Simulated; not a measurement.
# Calculated records

## Stretching the linear Hf chain

The cell holds 1 atom: 1 Hf. Cell: a = 7.500 Å, b = 7.500 Å, c = 2.555 Å, α = 90.0°, β = 90.0°, γ = 90.0°. Vacuum lies along a and b. The structure's axis is c.

```yaml
method: DFT PBEsol, plane waves, PAW; relaxation of a chain's period (and 1 further level or step)
program: unnamed code
settings_of_one_run: cutoff 420 eV, 1×1×25 k-mesh, Fermi-Dirac occupations, smearing width 0.05 eV, collinear spin, starting moments 1 μB
cost: 11 runs, 4.9 min in all on 4 threads of Arm Neoverse V2, shared host (the runs of this entry)
notes: The run is spin-polarised, with a total moment of 0.15 μB a cell (absolute 0.15). Values taken over the cell’s volume include its vacuum. The program’s warnings: seeded moment not kept. Spin-orbit coupling is left out. Spin-orbit coupling is left out, which matters for the bands of heavy atoms. No search over magnetic orders was made; another may lie lower. For the perfect chain only parallel moments were started; its antiparallel and spiral orders were not tested. The lead’s cell of one atom keeps the chain straight and evenly spaced; a zigzag or dimerised form may lie lower.
relaxed_cell_length: 2.555 Å
conductance_at_period_x_0p88: 5.07 G₀
conductance_at_period_x_1p0: 4.50 G₀
conductance_at_period_x_1p13: 4.02 G₀
conductance_at_period_x_1p3: 2.95 G₀
absolute_moment_at_period_x_0p88: 0.570 μB
absolute_moment_at_period_x_1p0: 0.235 μB
absolute_moment_at_period_x_1p3: 2.49 μB
```

The moment is 0.57 μB at the shortest period and 2.49 μB at the longest; it jumps by 2.48 μB between two neighbouring lengths, a change of magnetic state rather than a smooth growth. The conductance goes from 5.07 G₀ at the shortest period to 2.95 G₀ at the longest, while the magnetic state changes too.

[Logs are printed without paths, hosts, clocks, repeated set-up lines and the standing remarks that a program may print on its own settings, such as how far it seeks lower states.]

[Hosts, paths, dates, database ids (printed as entryN), source tags and the programs' standing remarks are cut or masked in the printed files.]
